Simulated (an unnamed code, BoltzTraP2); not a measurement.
# Strain and the band edges of KLaSe2 (invented, started as CuAu-ordered zincblende)

Wanted: volume and shear deformation potentials of KLaSe2 (invented, started as CuAu-ordered zincblende), with elastic constants from the same runs. The cell was relaxed beforehand at this level; its volume lies 17.2 % under that of the starting entry.

Main program and level: unnamed code; DFT PBEsol, scalar-relativistic, plane waves, PAW.

### Step 1. Set-up

It takes space group P-4m2 (No. 115, tetragonal). The conventional cell has a = 4.667 Å, b = 4.667 Å, c = 7.676 Å, α = 90.00°, β = 90.00°, γ = 90.00°. Nearest to K lie 4 Se at 3.21 Å. La has 4 Se at 2.85 Å nearest. Nearest to Se lie 2 La at 2.85 Å and 2 K at 3.21 Å. Farther neighbours and most contacts between anions are not listed.

### Step 2. Tighter thresholds

The runs that follow take small differences, which need a base closer to rest than an ordinary relaxation gives.

input.yaml reads:

```yaml
crystal:
  lattice:
    - [4.6666210657, 0.0, 0.0]
    - [0.0, 4.6666210657, 0.0]
    - [0.0, 0.0, 7.6763243236]
  atoms:
    - { symbol: K, position: [0.0, 0.0, 0.0] }
    - { symbol: La, position: [0.5, 0.5, 0.5] }
    - { symbol: Se, position: [0.0, 0.5, 0.2866820931] }
    - { symbol: Se, position: [0.5, 0.0, 0.7133179069] }
kpoints:
  mp_grid: { grid: [6, 6, 4] }
hamiltonian:
  xc: pbesol
scf:
  occupations: { method: fixed }
output:
  forces: true
  stress: true
  eigenvalues: true
  write_density: true
  write_potential: true
  elf: true
  volumetric_format: npy
relax:
  adjacent_minimum: "off"
  f_tol: 0.001
  max_steps: 60
  cell: { stress_tol: 0.01 }
```

On the command line:

```
dft run input.yaml --threads 2 --pin off --max-ram 5120MiB --backend cpu --events-out ev --progress --plain --runs-dir out
```

Numbers of over 12 decimals in the logs are rounded to 6 here.

Output:

```text
Engine: dft, x86_64-unknown-linux-gnu
Pseudopotentials: kind: paw
Pseudopotential: K, paw, valence charge 9, recommended cutoff 420 eV (normal), K.paw
Pseudopotential: La, paw, valence charge 11, recommended cutoff 420 eV (normal), La.paw
Pseudopotential: Se, paw, valence charge 16, recommended cutoff 420 eV (normal), Se.paw
Functional definition: PBEsol
  exchange = pbesol_x
[...]
F+E_penalty+E_count = -18531.58672018 eV   max|allowed force component| = 1.344e-4 eV/Å   (the final SCF, on the basis selected at the relaxed cell)
  cell:  # Å, volume = 167.1700 Å³
    - [4.6666210657, 0.0, 0.0]
    - [0.0, 4.6666210657, 0.0]
    - [0.0, 0.0, 7.6763243236]
  atoms:
    - { symbol: K, position: [0.0, 0.0, 0.0] }
    - { symbol: La, position: [0.500000, 0.500000, 0.5] }
    - { symbol: Se, position: [0.0, 0.500000, 0.2866820931] }
    - { symbol: Se, position: [0.500000, 0.0, 0.7133179069] }
[key lines of the parts left out:]
SCF converged after 7 iterations
Free energy (F): -18531.586720 eV
Fermi energy:    3.360869 eV
P = ⅓ Tr σ = -0.0035 GPa (-0.035 kbar)
```

The job ended after 5.1 s (2 threads of AMD EPYC 9R45, shared host; peak memory 0.56 GiB).

Little changed from the start: no atom moved by 0.005 Å and no cell edge by 0.1 %.

Numbers from this step:

| Item | Value |
| --- | --- |
| free energy | -18531.5867 eV |
| pressure | -0.003469 GPa |
| energy per atom | -4632.8967 eV |
| volume per atom | 41.79 Å³ |
| VBM k | 0, 0, 0 |
| CBM k | 0, 0, 0 |
| gap on the ground-state mesh | 2.332 eV |
| direct gap on the ground-state mesh | 2.332 eV |

### Step 3. Effective masses

Central differences along 13 directions give the curvature at each extremum. Two step lengths are used, which the caption names.

input.yaml, the sections that differ from step 2:

```yaml
scf:
  occupations: { method: gaussian, width: 0.01 }
  n_extra_bands: 10
output:
  eigenvalues: true
  eigenstates:
    kpoints:
      - [0.0, 0.0, 0.0]
      - [0.005941726, 0.0, 0.0]
      - [0.0, 0.005941726, 0.0]
      - [0.0, 0.0, 0.0097738]
      - [0.004201435, 0.004201435, 0.0]
      - [0.004201435, -0.004201435, 0.0]
      - [0.004201435, 0.0, 0.00691112]
      - [0.004201435, 0.0, -0.00691112]
      [... 204 more points cut here ...]
checkpoint:
  read: start.run
  write: ck
  compress: false
  write_wavefunctions: false
  write_every: 100000
# crystal, kpoints, hamiltonian: as in step 2
# relax: removed
```

Output:

```text
Warning: checkpoint.read: basis.xc_grid differs: saved 2, current 1 (points along each axis for each point of the dense box; where the key is left out runs that use forces, runs that use the stress, dielectric runs by a finite field, finite-displacement phonons, runs of phonons.displacement_patterns under a GGA or a meta-GGA, phonons by method: dfpt, dielectric runs by the response, runs on support functions, runs on [...]
[...]
--- Band table (eV; the first three rows and the last of 30) ---
  k-point 0: bands = [... 22 lower, 2.2368, 2.2368, 3.3609, 3.3609, 5.6931, 6.4100, 6.5770, 6.6178, ... 6 higher]
  k-point 1: bands = [... 22 lower, 2.2452, 2.2452, 3.3449, 3.3449, 5.8896, 6.4089, 6.5764, 6.6188, ... 6 higher]
  k-point 2: bands = [... 22 lower, 2.2539, 2.2539, 3.3287, 3.3287, 6.1065, 6.4186, 6.5759, 6.6197, ... 6 higher]
  k-point 29: bands = [... 22 lower, 2.6764, 2.7172, 2.9815, 2.9815, 6.2314, 6.2314, 6.4945, 6.5500, ... 6 higher]
[key lines of the parts left out:]
SCF converged after 2 iterations
Free energy (F): -18531.586763 eV
Fermi energy:    4.526996 eV
```

Run time: 12 s. Hardware: 2 threads; peak memory 0.89 GiB.

This step gave:

```yaml
free_energy: -18531.5868 eV
gap: 2.332 eV
least_direct_gap_at_the_extrema: 2.332 eV
```

Principal masses from central differences at 0.008 and 0.03 1/Å; none where several bands meet, where no mass tensor could be fitted or where the gap at the point is too small for a parabola. Band extrema:

| band | point | k1 | k2 | k3 | valleys in the zone | degeneracy | E - E_VBM (eV) | direct gap there (eV) | m1 (m_e) | m2 (m_e) | m3 (m_e) | DOS mass of one valley (m_e) | conductivity mass (m_e) | non-parabolicity (1/eV) |
| --- | --- | --- | --- | --- | --- | --- | --- | --- | --- | --- | --- | --- | --- | --- |
| conduction | Γ | 0 | 0 | 0 | 1 | 1 | 2.332 | 2.332 | 0.496 | 0.496 | 0.684 | 0.552 | 0.546 | - |
| conduction | Γ-M 0.82 | 0.4099 | 0.4099 | 0 | 4 | 1 | 2.844 | 3.199 | 1.22 | 2.54 | 5.63 | 2.59 | 2.15 | - |
| valence | Γ | 0 | 0 | 0 | 1 | 2 | 0 | 2.332 | - | - | - | - | - | - |
| valence | A | -0.5 | -0.5 | -0.5 | 1 | 2 | -0.3794 | 3.25 | - | - | - | - | - | - |

The refined gap is 2.332 eV, within a few meV of the value on the ground-state mesh. Spin–orbit coupling is left out, and with these heavy atoms it can move the edges and change the masses.

### Step 4. Strained cell: uniform, +0.5 %

Uniform scaling of the cell gives the volume potentials and the stiffness against it.

The cell differs from the one that the last finished run ended in (a 4.667 → 4.690 Å, b 4.667 → 4.690 Å, c 7.676 → 7.715 Å).

input.yaml reads:

```yaml
crystal:
  lattice:
    - [4.689954171, 0.0, 0.0]
    - [0.0, 4.689954171, 0.0]
    - [0.0, 0.0, 7.7147059452]
  atoms:
    - { symbol: K, position: [0.0, 0.0, 0.0] }
    - { symbol: La, position: [0.5, 0.5, 0.5] }
    - { symbol: Se, position: [0.0, 0.5, 0.2866820931] }
    - { symbol: Se, position: [0.5, 0.0, 0.7133179069] }
kpoints:
  mp_grid: { grid: [6, 6, 4] }
hamiltonian:
  xc: pbesol
scf:
  occupations: { method: gaussian, width: 0.01 }
  n_extra_bands: 8
output:
  forces: true
  stress: true
  eigenvalues: true
  eigenstates:
    kpoints:
      - [0.0, 0.0, 0.0]
      - [-0.409869824, -0.409869824, 0.0]
      - [-0.409869824, 0.409869824, 0.0]
      - [0.0, 0.0, 0.0]
  write_potential: true
  volumetric_format: npy
relax:
  adjacent_minimum: "off"
  f_tol: 0.002
  max_steps: 30
```

Output:

```text
[...]
k-point 29: bands = [... 22 lower, 2.5907, 2.6009, 2.8739, 2.8739, 6.1147, 6.1147, 6.3563, 6.4117, ... 4 higher]
--- Relaxed structure (4 steps of the walk, 4 accepted, 0 SCFs on fresh bases) ---
  F+E_penalty+E_count = -18531.58419493 eV   max|allowed force component| = 1.122e-4 eV/Å
  atoms:
    - { symbol: K, position: [0, 0.0, 0.0] }
    - { symbol: La, position: [0.5, 0.5, 0.5] }
    - { symbol: Se, position: [0, 0.5, 0.288337] }
    - { symbol: Se, position: [0.5, 0.0, 0.711663] }
[key lines of the parts left out:]
SCF converged after 3 iterations
Free energy (F): -18531.584195 eV
Fermi energy:    4.411102 eV
P = ⅓ Tr σ = -0.3133 GPa (-3.133 kbar)
```

Wall time 8.8 s (2 threads); peak memory 0.57 GiB; 17 s of CPU time.

Relaxation path:

| step | energy less that of the first step (eV) | largest force component (eV/Å) |
| --- | --- | --- |
| 1 | 0.0000 | 0.0776 |
| 2 | -0.0007 | 0.0395 |
| 3 | -0.0010 | 0.0002 |
| 4 | -0.0010 | 0.0001 |

Forces are held to the 8 operations that the run works with; a distortion that breaks them can't arise in this run.

The atoms that moved most (Å):

| atom | dx | dy | dz | length |
| --- | --- | --- | --- | --- |
| Se4 | 0.000 | 0.000 | -0.013 | 0.013 |
| Se3 | 0.000 | 0.000 | 0.013 | 0.013 |

Final coordinates:

```xyz
4
Lattice="4.6900 0.0000 0.0000 0.0000 4.6900 0.0000 0.0000 0.0000 7.7147" Properties=species:S:1:pos:R:3 pbc="T T T"
K     0.0000    0.0000    0.0000
La    2.3450    2.3450    3.8574
Se    0.0000    2.3450    2.2244
Se    2.3450    0.0000    5.4903
```

From the run's Fermi level; bands 1 to 26 are filled. Levels at the listed points:

| k1 | k2 | k3 | band 24 (eV) | band 25 (eV) | band 26 (eV) | band 27 (eV) | band 28 (eV) | band 29 (eV) |
| --- | --- | --- | --- | --- | --- | --- | --- | --- |
| 0 | 0 | 0 | -2.278 | -1.16 | -1.16 | 1.16 | 1.873 | 2.024 |
| -0.4099 | -0.4099 | 0 | -1.648 | -1.627 | -1.51 | 1.678 | 1.731 | 1.963 |
| -0.4099 | 0.4099 | 0 | -1.648 | -1.627 | -1.51 | 1.678 | 1.731 | 1.963 |
| 0 | 0 | 0 | -2.278 | -1.16 | -1.16 | 1.16 | 1.873 | 2.024 |

The pressure is -0.31 GPa.

### Step 5. Strained cell: uniform, -0.5 %

The same strain reversed: the difference of the two runs gives the linear term.

The cell differs from the one that the last finished run ended in (a 4.690 → 4.643 Å, b 4.690 → 4.643 Å, c 7.715 → 7.638 Å).

input.yaml: that of step 4 with these lines changed.

```diff
@@ -2,5 +2,5 @@
   lattice:
-    - [4.689954171, 0.0, 0.0]
-    - [0.0, 4.689954171, 0.0]
-    - [0.0, 0.0, 7.7147059452]
+    - [4.6432879604, 0.0, 0.0]
+    - [0.0, 4.6432879604, 0.0]
+    - [0.0, 0.0, 7.637942702]
   atoms:
```

Output:

```text
[...]
Crystal: 4 atoms, lattice volume = 164.675 Å³
Basis set: ecut = 420 eV, 3209 PW (Γ), exchange–correlation on 64×64×108 points (8 copies of the dense FFT grid, shifted against one another)
Bands: 34, of which v1, the nominal top of the filled ones, is band 26 counted from 1 (25 counted from 0)
Symmetry: 8 space group operations
[...]
k-point 29: bands = [... 22 lower, 2.7647, 2.8357, 3.0922, 3.0922, 6.3505, 6.3505, 6.6360, 6.6915, ... 4 higher]
--- Relaxed structure (4 steps of the walk, 4 accepted, 0 SCFs on fresh bases) ---
  F+E_penalty+E_count = -18531.58420916 eV   max|allowed force component| = 1.775e-4 eV/Å
  atoms:
    - { symbol: K, position: [0, 0.0, 0] }
    - { symbol: La, position: [0.500000, 0.500000, 0.5] }
    - { symbol: Se, position: [0, 0.500000, 0.285056] }
    - { symbol: Se, position: [0.500000, 0.0, 0.714944] }
[key lines of the parts left out:]
SCF converged after 3 iterations
Free energy (F): -18531.584209 eV
Fermi energy:    4.645389 eV
P = ⅓ Tr σ = 0.3304 GPa (3.304 kbar)
```

It took 9.1 s on 2 threads; peak memory 0.55 GiB; 18 s of CPU time.

Relaxation path:

| step | energy less that of the first step (eV) | largest force component (eV/Å) |
| --- | --- | --- |
| 1 | 0.0000 | 0.0809 |
| 2 | -0.0006 | 0.0483 |
| 3 | -0.0010 | 0.0002 |
| 4 | -0.0010 | 0.0002 |

Forces are held to the 8 operations that the run works with; a distortion that breaks them can't arise in this run.

The atoms that moved most (Å):

| atom | dx | dy | dz | length |
| --- | --- | --- | --- | --- |
| Se3 | 0.000 | 0.000 | -0.012 | 0.012 |
| Se4 | 0.000 | 0.000 | 0.012 | 0.012 |

Final coordinates:

```cif
data_structure
_symmetry_space_group_name_H-M 'P 1'
_symmetry_Int_Tables_number 1
_cell_length_a 4.6433
_cell_length_b 4.6433
_cell_length_c 7.6379
_cell_angle_alpha 90.000
_cell_angle_beta 90.000
_cell_angle_gamma 90.000
_cell_volume 164.67
loop_
_atom_site_label
_atom_site_type_symbol
_atom_site_fract_x
_atom_site_fract_y
_atom_site_fract_z
_atom_site_occupancy
K1 K 0.00000 0.00000 0.00000 1
La2 La 0.50000 0.50000 0.50000 1
Se3 Se 0.00000 0.50000 0.28506 1
Se4 Se 0.50000 0.00000 0.71494 1
```

From the run's Fermi level; bands 1 to 26 are filled. Levels at the listed points:

| k1 | k2 | k3 | band 24 (eV) | band 25 (eV) | band 26 (eV) | band 27 (eV) | band 28 (eV) | band 29 (eV) |
| --- | --- | --- | --- | --- | --- | --- | --- | --- |
| 0 | 0 | 0 | -2.303 | -1.171 | -1.171 | 1.171 | 1.892 | 2.076 |
| -0.4099 | -0.4099 | 0 | -1.666 | -1.659 | -1.529 | 1.678 | 1.731 | 2.01 |
| -0.4099 | 0.4099 | 0 | -1.666 | -1.659 | -1.529 | 1.678 | 1.731 | 2.01 |
| 0 | 0 | 0 | -2.303 | -1.171 | -1.171 | 1.171 | 1.892 | 2.076 |

The pressure is 0.33 GPa.

### Step 6. Strained cell: along x, +0.5 %

A stretch along x gives the potentials and stresses for that axis.

The cell differs from the one that the last finished run ended in (a 4.643 → 4.690 Å, b 4.643 → 4.667 Å, c 7.638 → 7.676 Å).

input.yaml: that of step 5 with these lines changed.

```diff
@@ -2,5 +2,5 @@
   lattice:
-    - [4.6432879604, 0.0, 0.0]
-    - [0.0, 4.6432879604, 0.0]
-    - [0.0, 0.0, 7.637942702]
+    - [4.689954171, 0.0, 0.0]
+    - [0.0, 4.6666210657, 0.0]
+    - [0.0, 0.0, 7.6763243236]
   atoms:
```

Output:

```text
[...]
Crystal: 4 atoms, lattice volume = 168.006 Å³
Basis set: ecut = 420 eV, 3241 PW (Γ), exchange–correlation on 64×64×108 points (8 copies of the dense FFT grid, shifted against one another)
Bands: 34, of which v1, the nominal top of the filled ones, is band 26 counted from 1 (25 counted from 0)
Symmetry: 4 space group operations
[...]
k-point 47: bands = [... 22 lower, 2.6490, 2.6738, 2.9411, 2.9531, 6.1891, 6.1904, 6.4461, 6.5007, ... 4 higher]
--- Relaxed structure (4 steps of the walk, 3 accepted, 0 SCFs on fresh bases) ---
  F+E_penalty+E_count = -18531.58629721 eV   max|allowed force component| = 8.495e-4 eV/Å
  atoms:
    - { symbol: K, position: [0.0, 0.0, -0.000405405] }
    - { symbol: La, position: [0.5, 0.5, 0.499551] }
    - { symbol: Se, position: [0.0, 0.5, 0.287689] }
    - { symbol: Se, position: [0.5, 0.0, 0.713165] }
[key lines of the parts left out:]
SCF converged after 5 iterations
Free energy (F): -18531.586297 eV
Fermi energy:    4.492099 eV
P = ⅓ Tr σ = -0.1035 GPa (-1.035 kbar)
```

Elapsed: 14 s, on 2 threads; peak memory 0.63 GiB; 28 s of CPU time.

Step by step:

| step | energy less that of the first step (eV) | largest force component (eV/Å) |
| --- | --- | --- |
| 1 | 0.0000 | 0.0585 |
| 2 | 0.0000 | 0.0733 |
| 3 | -0.0003 | 0.0156 |
| 4 | -0.0003 | 0.0008 |

Relaxation step 2 was tried and not accepted.

Forces are held to the 4 operations that the run works with; a distortion that breaks them can't arise in this run.

Final coordinates:

```
K La Se
1.0
     4.68995    0.00000    0.00000
     0.00000    4.66662    0.00000
     0.00000    0.00000    7.67632
K La Se
1 1 2
Direct
  0.00000 0.00000 0.99959
  0.50000 0.50000 0.49955
  0.00000 0.50000 0.28769
  0.50000 0.00000 0.71316
```

From the run's Fermi level; bands 1 to 26 are filled. Levels at the listed points:

| k1 | k2 | k3 | band 24 (eV) | band 25 (eV) | band 26 (eV) | band 27 (eV) | band 28 (eV) | band 29 (eV) |
| --- | --- | --- | --- | --- | --- | --- | --- | --- |
| 0 | 0 | 0 | -2.288 | -1.182 | -1.161 | 1.161 | 1.876 | 2.036 |
| -0.4099 | -0.4099 | 0 | -1.658 | -1.638 | -1.52 | 1.672 | 1.726 | 1.972 |
| -0.4099 | 0.4099 | 0 | -1.658 | -1.638 | -1.52 | 1.672 | 1.726 | 1.972 |
| 0 | 0 | 0 | -2.288 | -1.182 | -1.161 | 1.161 | 1.876 | 2.036 |

### Step 7. Strained cell: along x, -0.5 %

The opposite sign, so that central differences cancel the even orders.

The cell differs from the one that the last finished run ended in (a 4.690 → 4.643 Å).

input.yaml: that of step 6 with these lines changed.

```diff
@@ -2,3 +2,3 @@
   lattice:
-    - [4.689954171, 0.0, 0.0]
+    - [4.6432879604, 0.0, 0.0]
     - [0.0, 4.6666210657, 0.0]
```

Output:

```text
[...]
Crystal: 4 atoms, lattice volume = 166.334 Å³
Basis set: ecut = 420 eV, 3221 PW (Γ), exchange–correlation on 64×64×108 points (8 copies of the dense FFT grid, shifted against one another)
Bands: 34, of which v1, the nominal top of the filled ones, is band 26 counted from 1 (25 counted from 0)
Symmetry: 4 space group operations
[...]
--- Relaxed structure (4 steps of the walk, 3 accepted, 0 SCFs on fresh bases) ---
  F+E_penalty+E_count = -18531.58635924 eV   max|allowed force component| = 9.941e-4 eV/Å
  atoms:
    - { symbol: K, position: [1.1610439083570735e-19, 0.0, 0.000421715] }
    - { symbol: La, position: [0.500000, 0.500000, 0.500442] }
    - { symbol: Se, position: [-2.7441897771228206e-19, 0.500000, 0.285685] }
    - { symbol: Se, position: [0.500000, 0.0, 0.713451] }
[key lines of the parts left out:]
SCF converged after 5 iterations
Free energy (F): -18531.586359 eV
Fermi energy:    4.572599 eV
P = ⅓ Tr σ = 0.0989 GPa (0.989 kbar)
```

Run time: 14 s. Hardware: 2 threads; peak memory 0.62 GiB; 28 s of CPU time.

Relaxation path:

| step | energy less that of the first step (eV) | largest force component (eV/Å) |
| --- | --- | --- |
| 1 | 0.0000 | 0.0607 |
| 2 | 0.0000 | 0.0784 |
| 3 | -0.0003 | 0.0152 |
| 4 | -0.0003 | 0.0010 |

Relaxation step 2 was tried and not accepted.

The run keeps the 4 symmetry operations that it works with, so distortions that break them were not tested.

Final coordinates:

```xyz
4
Lattice="4.6433 0.0000 0.0000 0.0000 4.6666 0.0000 0.0000 0.0000 7.6763" Properties=species:S:1:pos:R:3 pbc="T T T"
K     0.0000    0.0000    0.0032
La    2.3216    2.3333    3.8416
Se    0.0000    2.3333    2.1930
Se    2.3216    0.0000    5.4767
```

From the run's Fermi level; bands 1 to 26 are filled. Levels at the listed points:

| k1 | k2 | k3 | band 24 (eV) | band 25 (eV) | band 26 (eV) | band 27 (eV) | band 28 (eV) | band 29 (eV) |
| --- | --- | --- | --- | --- | --- | --- | --- | --- |
| 0 | 0 | 0 | -2.293 | -1.181 | -1.16 | 1.16 | 1.879 | 2.054 |
| -0.4099 | -0.4099 | 0 | -1.67 | -1.655 | -1.531 | 1.674 | 1.727 | 1.99 |
| -0.4099 | 0.4099 | 0 | -1.67 | -1.655 | -1.531 | 1.674 | 1.727 | 1.99 |
| 0 | 0 | 0 | -2.293 | -1.181 | -1.16 | 1.16 | 1.879 | 2.054 |

First to last step the energy falls by 0.000 eV; the largest move, 0.008 Å, is that of Se3.

### Step 8. Strained cell: along z, +0.5 %

A stretch along z gives the potentials and stresses for that axis.

The cell differs from the one that the last finished run ended in (a 4.643 → 4.667 Å, c 7.676 → 7.715 Å).

input.yaml: that of step 7 with these lines changed.

```diff
@@ -2,5 +2,5 @@
   lattice:
-    - [4.6432879604, 0.0, 0.0]
+    - [4.6666210657, 0.0, 0.0]
     - [0.0, 4.6666210657, 0.0]
-    - [0.0, 0.0, 7.6763243236]
+    - [0.0, 0.0, 7.7147059452]
   atoms:
```

Output:

```text
[...]
Crystal: 4 atoms, lattice volume = 168.006 Å³
Basis set: ecut = 420 eV, 3241 PW (Γ), exchange–correlation on 64×64×108 points (8 copies of the dense FFT grid, shifted against one another)
Bands: 34, of which v1, the nominal top of the filled ones, is band 26 counted from 1 (25 counted from 0)
Symmetry: 8 space group operations
[...]
k-point 29: bands = [... 22 lower, 2.6451, 2.6869, 2.9419, 2.9419, 6.1974, 6.1974, 6.4526, 6.5052, ... 4 higher]
--- Relaxed structure (3 steps of the walk, 3 accepted, 0 SCFs on fresh bases) ---
  F+E_penalty+E_count = -18531.58631779 eV   max|allowed force component| = 9.191e-5 eV/Å
  atoms:
    - { symbol: K, position: [0, 0.0, 0] }
    - { symbol: La, position: [0.500000, 0.500000, 0.5] }
    - { symbol: Se, position: [0, 0.500000, 0.287207] }
    - { symbol: Se, position: [0.500000, 0.0, 0.712793] }
[key lines of the parts left out:]
SCF converged after 5 iterations
Free energy (F): -18531.586318 eV
Fermi energy:    4.490517 eV
P = ⅓ Tr σ = -0.1188 GPa (-1.188 kbar)
```

Elapsed: 7.2 s, on 2 threads; peak memory 0.57 GiB; 14 s of CPU time.

From the run's Fermi level; bands 1 to 26 are filled. Levels at the listed points:

| k1 | k2 | k3 | band 24 (eV) | band 25 (eV) | band 26 (eV) | band 27 (eV) | band 28 (eV) | band 29 (eV) |
| --- | --- | --- | --- | --- | --- | --- | --- | --- |
| 0 | 0 | 0 | -2.284 | -1.16 | -1.16 | 1.16 | 1.878 | 2.042 |
| -0.4099 | -0.4099 | 0 | -1.659 | -1.645 | -1.523 | 1.681 | 1.732 | 1.982 |
| -0.4099 | 0.4099 | 0 | -1.659 | -1.645 | -1.523 | 1.681 | 1.732 | 1.982 |
| 0 | 0 | 0 | -2.284 | -1.16 | -1.16 | 1.16 | 1.878 | 2.042 |

(Continued in part 2 of 2.)

[Launcher and loader lines and one remark on files are left out of these logs.]

[Logs are printed without paths, hosts, clocks, repeated set-up lines and the standing remarks that a program may print on its own settings, such as how far it seeks lower states.]

[Hosts, paths, dates, database ids (printed as entryN), source tags and the programs' standing remarks are cut or masked in the printed files.]
